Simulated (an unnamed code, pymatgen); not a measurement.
# Powder patterns of ZnSn2P2 with pymatgen

Wanted: positions, intensities and indices of the lines of ZnSn2P2. A made-up structure: cell and coordinates come from a PBEsol relaxation of a made-up starting structure.

Library: pymatgen 2026.9.24; kinematic powder X-ray diffraction, neutral independent atoms without anomalous dispersion, Lorentz-polarisation factor of an unpolarised beam without monochromator.

## Run 1: Co Kα (mean) X-rays, λ = 1.79026 Å

File POSCAR:

```
sample
1.0
    5.4138058200     0.0000000000     0.0000000000
    0.0000000000     5.4138058200     0.0000000000
    0.0000000000     0.0000000000     7.3850452400
Sn Zn P
4 2 4
Direct
0.50000000 0.00000000 0.25000000
0.00000000 0.50000000 0.25000000
0.00000000 0.50000000 0.75000000
0.50000000 0.00000000 0.75000000
0.00000000 0.00000000 0.00000000
0.50000000 0.50000000 0.50000000
0.00000000 0.00000000 0.30887000
0.00000000 0.00000000 0.69113000
0.50000000 0.50000000 0.80887000
0.50000000 0.50000000 0.19113000
```

Contents of run.py:

```python
from pymatgen.analysis.diffraction.xrd import ATOMIC_SCATTERING_PARAMS, XRDCalculator
from pymatgen.core import Structure

# the library's third Sn coefficient (2.118) makes f(Sn) 14 % too large; refitted to Waasmaier-Kirfel values
ATOMIC_SCATTERING_PARAMS["Sn"][2][0] = 2.78
s = Structure.from_file("POSCAR")
print(s.composition.formula, "|", len(s), "sites | density %.3f g/cm^3" % s.density)
calc = XRDCalculator(wavelength="CoKa")
pat = calc.get_pattern(s, two_theta_range=(10, 110))
print("2theta      d       I   hkl x multiplicity")
for tt, d, i, hkls in zip(pat.x, pat.d_hkls, pat.y, pat.hkls):
    if i >= 1:
        print("%7.3f %7.4f %7.2f  " % (tt, d, i) + " ".join("(" + " ".join(map(str, h["hkl"])) + ")x%d" % h["multiplicity"] for h in hkls))
```

```console
$ python run.py
```

```text
Zn2 Sn4 P4 | 10 sites | density 5.597 g/cm^3
2theta      d       I   hkl x multiplicity
 23.660  4.3663   11.50  (1 0 1)x8
 27.045  3.8281   18.61  (1 1 0)x4
 28.058  3.6925   38.20  (0 0 2)x2
 38.621  2.7069  100.00  (2 0 0)x4
 39.365  2.6577   96.03  (1 1 2)x8
 45.794  2.3006    4.47  (2 1 1)x16
 47.088  2.2409   13.06  (1 0 3)x8
 48.412  2.1831   33.99  (2 0 2)x8
 55.765  1.9141   34.22  (2 2 0)x4
 58.003  1.8463   11.08  (0 0 4)x2
 62.473  1.7262   10.98  (2 1 3)x16
 63.048  1.7120    4.08  (3 1 0)x8
 63.573  1.6993   15.08  (2 2 2)x8
 65.133  1.6630    8.29  (1 1 4)x8
 70.384  1.5532   35.58  (3 1 2)x16
 71.870  1.5253   23.51  (2 0 4)x8
 74.940  1.4714    1.02  (3 2 1)x16
 75.909  1.4554    3.11  (3 0 3)x8
 82.809  1.3535   11.22  (4 0 0)x4
 84.695  1.3288   15.55  (2 2 4)x8
 88.581  1.2819    4.38  (3 2 3)x16
 89.562  1.2708    6.48  (4 0 2)x8
 90.968  1.2553    7.45  (3 1 4)x16
 95.366  1.2106   17.56  (4 2 0)x8
 95.837  1.2061    8.94  (3 3 2)x8
 99.622  1.1718   14.72  (1 1 6)x8
101.183  1.1585    3.71  (4 1 3)x16
102.184  1.1503   11.34  (4 2 2)x16
106.051  1.1204    2.17  (2 0 6)x8
```

It took 1.2 s on 4 threads of Arm Neoverse V2, on a shared host, peak memory 0.17 GiB.

29 lines are printed; the strongest is 200 at 38.62° (d = 2.707 Å).

## Run 2: Co Kα (mean) X-rays, λ = 1.79026 Å

Changes to run.py:

```diff
@@ -8 +8 @@
-calc = XRDCalculator(wavelength="CoKa")
+calc = XRDCalculator(wavelength="CoKa", debye_waller_factors={"Sn": 1.42, "Zn": 1.69, "P": 1.96})
```

```console
$ python run.py
```

```text
Zn2 Sn4 P4 | 10 sites | density 5.597 g/cm^3
2theta      d       I   hkl x multiplicity
 23.660  4.3663   12.28  (1 0 1)x8
 27.045  3.8281   20.09  (1 1 0)x4
 28.058  3.6925   40.29  (0 0 2)x2
 38.621  2.7069  100.00  (2 0 0)x4
 39.365  2.6577   96.74  (1 1 2)x8
 45.794  2.3006    4.29  (2 1 1)x16
 47.088  2.2409   12.14  (1 0 3)x8
 48.412  2.1831   32.51  (2 0 2)x8
 55.765  1.9141   30.78  (2 2 0)x4
 58.003  1.8463    9.91  (0 0 4)x2
 62.473  1.7262    9.02  (2 1 3)x16
 63.048  1.7120    3.85  (3 1 0)x8
 63.573  1.6993   13.08  (2 2 2)x8
 65.133  1.6630    7.31  (1 1 4)x8
 70.384  1.5532   29.58  (3 1 2)x16
 71.870  1.5253   18.99  (2 0 4)x8
 75.909  1.4554    2.26  (3 0 3)x8
 82.809  1.3535    8.16  (4 0 0)x4
 84.695  1.3288   11.35  (2 2 4)x8
 88.581  1.2819    2.81  (3 2 3)x16
 89.562  1.2708    4.61  (4 0 2)x8
 90.968  1.2553    5.50  (3 1 4)x16
 95.366  1.2106   11.49  (4 2 0)x8
 95.837  1.2061    6.14  (3 3 2)x8
 99.622  1.1718    9.39  (1 1 6)x8
101.183  1.1585    2.10  (4 1 3)x16
102.184  1.1503    7.31  (4 2 2)x16
106.051  1.1204    1.53  (2 0 6)x8
```

It took 1.3 s on 4 threads of Arm Neoverse V2, with other jobs on the host, peak memory 0.17 GiB.

28 lines are printed; the strongest is 200 at 38.62° (d = 2.707 Å).

## Run 3: Co Kα (mean) X-rays, λ = 1.79026 Å

Changes to run.py:

```diff
@@ -8 +8 @@
-calc = XRDCalculator(wavelength="CoKa", debye_waller_factors={"Sn": 1.42, "Zn": 1.69, "P": 1.96})
+calc = XRDCalculator(wavelength="CoKa", debye_waller_factors={"Sn": 2.84, "Zn": 3.38, "P": 3.92})
```

```console
$ python run.py
```

```text
Zn2 Sn4 P4 | 10 sites | density 5.597 g/cm^3
2theta      d       I   hkl x multiplicity
 23.660  4.3663   13.12  (1 0 1)x8
 27.045  3.8281   21.67  (1 1 0)x4
 28.058  3.6925   42.50  (0 0 2)x2
 38.621  2.7069  100.00  (2 0 0)x4
 39.365  2.6577   97.44  (1 1 2)x8
 45.794  2.3006    4.11  (2 1 1)x16
 47.088  2.2409   11.28  (1 0 3)x8
 48.412  2.1831   31.09  (2 0 2)x8
 55.765  1.9141   27.69  (2 2 0)x4
 58.003  1.8463    8.86  (0 0 4)x2
 62.473  1.7262    7.41  (2 1 3)x16
 63.048  1.7120    3.61  (3 1 0)x8
 63.573  1.6993   11.34  (2 2 2)x8
 65.133  1.6630    6.44  (1 1 4)x8
 70.384  1.5532   24.58  (3 1 2)x16
 71.870  1.5253   15.34  (2 0 4)x8
 75.909  1.4554    1.64  (3 0 3)x8
 82.809  1.3535    5.95  (4 0 0)x4
 84.695  1.3288    8.29  (2 2 4)x8
 88.581  1.2819    1.81  (3 2 3)x16
 89.562  1.2708    3.29  (4 0 2)x8
 90.968  1.2553    4.05  (3 1 4)x16
 95.366  1.2106    7.54  (4 2 0)x8
 95.837  1.2061    4.21  (3 3 2)x8
 99.622  1.1718    6.00  (1 1 6)x8
101.183  1.1585    1.19  (4 1 3)x16
102.184  1.1503    4.72  (4 2 2)x16
106.051  1.1204    1.06  (2 0 6)x8
```

Time and hardware: 1.3 s on 4 threads of Arm Neoverse V2, on a shared host, peak memory 0.17 GiB.

28 lines are printed; the strongest is 200 at 38.62° (d = 2.707 Å).

## Run 4: Co Kα (mean) X-rays, λ = 1.79026 Å

Changes to run.py:

```diff
@@ -8 +8 @@
-calc = XRDCalculator(wavelength="CoKa", debye_waller_factors={"Sn": 2.84, "Zn": 3.38, "P": 3.92})
+calc = XRDCalculator(wavelength="CoKa", debye_waller_factors={"Sn": 5.68, "Zn": 6.76, "P": 7.84})
```

```console
$ python run.py
```

```text
Zn2 Sn4 P4 | 10 sites | density 5.597 g/cm^3
2theta      d       I   hkl x multiplicity
 23.660  4.3663   14.95  (1 0 1)x8
 27.045  3.8281   25.20  (1 1 0)x4
 28.058  3.6925   47.27  (0 0 2)x2
 38.621  2.7069  100.00  (2 0 0)x4
 39.365  2.6577   98.80  (1 1 2)x8
 45.794  2.3006    3.77  (2 1 1)x16
 47.088  2.2409    9.74  (1 0 3)x8
 48.412  2.1831   28.45  (2 0 2)x8
 55.765  1.9141   22.43  (2 2 0)x4
 58.003  1.8463    7.09  (0 0 4)x2
 62.473  1.7262    5.01  (2 1 3)x16
 63.048  1.7120    3.13  (3 1 0)x8
 63.573  1.6993    8.54  (2 2 2)x8
 65.133  1.6630    4.98  (1 1 4)x8
 70.384  1.5532   16.93  (3 1 2)x16
 71.870  1.5253   10.02  (2 0 4)x8
 82.809  1.3535    3.17  (4 0 0)x4
 84.695  1.3288    4.43  (2 2 4)x8
 89.562  1.2708    1.68  (4 0 2)x8
 90.968  1.2553    2.18  (3 1 4)x16
 95.366  1.2106    3.26  (4 2 0)x8
 95.837  1.2061    1.97  (3 3 2)x8
 99.622  1.1718    2.46  (1 1 6)x8
102.184  1.1503    1.98  (4 2 2)x16
```

Time and hardware: 1.3 s on 4 threads of Arm Neoverse V2, with other jobs on the host, peak memory 0.17 GiB.

24 lines are printed; the strongest is 200 at 38.62° (d = 2.707 Å).

## Run 5

File sample.cif:

```cif
data_sample
_cell_length_a 5.41381
_cell_length_b 5.41381
_cell_length_c 7.38505
_cell_angle_alpha 90.0000
_cell_angle_beta 90.0000
_cell_angle_gamma 90.0000
_space_group_name_H-M_alt 'I4/mmm'
_space_group_IT_number 139
loop_
_space_group_symop_operation_xyz
  'x,y,z'
  '-x,-y,-z'
  '-y,x,z'
  'y,-x,-z'
  '-x,-y,z'
  'x,y,-z'
  'y,-x,z'
  '-y,x,-z'
  'x,-y,-z'
  '-x,y,z'
  '-y,-x,-z'
  'y,x,z'
  '-x,y,-z'
  'x,-y,z'
  'y,x,-z'
  '-y,-x,z'
  'x+1/2,y+1/2,z+1/2'
  '-x+1/2,-y+1/2,-z+1/2'
  '-y+1/2,x+1/2,z+1/2'
  'y+1/2,-x+1/2,-z+1/2'
  '-x+1/2,-y+1/2,z+1/2'
  'x+1/2,y+1/2,-z+1/2'
  'y+1/2,-x+1/2,z+1/2'
  '-y+1/2,x+1/2,-z+1/2'
  'x+1/2,-y+1/2,-z+1/2'
  '-x+1/2,y+1/2,z+1/2'
  '-y+1/2,-x+1/2,-z+1/2'
  'y+1/2,x+1/2,z+1/2'
  '-x+1/2,y+1/2,-z+1/2'
  'x+1/2,-y+1/2,z+1/2'
  'y+1/2,x+1/2,-z+1/2'
  '-y+1/2,-x+1/2,z+1/2'
loop_
_atom_site_label
_atom_site_type_symbol
_atom_site_fract_x
_atom_site_fract_y
_atom_site_fract_z
_atom_site_occupancy
  Sn1 Sn 0.500000 0.000000 0.250000 1
  Zn1 Zn 0.000000 0.000000 0.000000 1
  P1 P 0.000000 0.000000 0.30887 1
```

Contents of run.py:

```python
from pymatgen.analysis.diffraction.xrd import ATOMIC_SCATTERING_PARAMS, XRDCalculator
from pymatgen.core import Structure

# the library's third Sn coefficient (2.118) makes f(Sn) 14 % too large; refitted to Waasmaier-Kirfel values
ATOMIC_SCATTERING_PARAMS["Sn"][2][0] = 2.78
s = Structure.from_file("sample.cif")
print(s.composition.formula, "|", len(s), "sites | density %.3f g/cm^3" % s.density)
calc = XRDCalculator(wavelength=8.048, debye_waller_factors={"Sn": 0.36, "Zn": 0.31, "P": 0.41})
pat = calc.get_pattern(s, two_theta_range=(5, 90))
from math import pi
print("  2theta        Q        d        I  hkl")
for tt, d, i, hkls in zip(pat.x, pat.d_hkls, pat.y, pat.hkls):
    if i >= 1:
        print(f"{tt:8.3f} {2 * pi / d:8.4f} {d:8.4f} {i:8.2f}  " + " ".join("(" + " ".join(map(str, h["hkl"])) + ")x%d" % h["multiplicity"] for h in hkls))
```

```console
$ python run.py
```

```text
Zn2 Sn4 P4 | 10 sites | density 5.597 g/cm^3
  2theta        Q        d        I  hkl
  66.034   0.8508   7.3850   100.00  (0 0 1)x2
```

Time and hardware: 1.1 s on 4 threads of Arm Neoverse V2 (shared host), peak memory 0.17 GiB.

What went wrong?

The fault: photon energy in keV typed as the wavelength. 8.048 keV is λ = 12.398/8.048 = 1.5406 Å. At λ = 8.048 Å only planes with d > λ/2 = 4.02 Å can diffract. This output isn't the pattern of the compound under the conditions meant.

**Reading.** The cell of run 1 is tetragonal, I4/mmm. All indices obey h+k+l=2n, so the lattice is body-centred (I). The space group sets no further condition on zones or rows. Absences alone leave I4, I-4, I4/m, I422, I4mm, I-4m2, I-42m and I4/mmm; intensities must choose among them.

[Logs are printed without paths, hosts, clocks, repeated set-up lines and the standing remarks that a program may print on its own settings, such as how far it seeks lower states.]

[A formula made up here can match a known compound.]
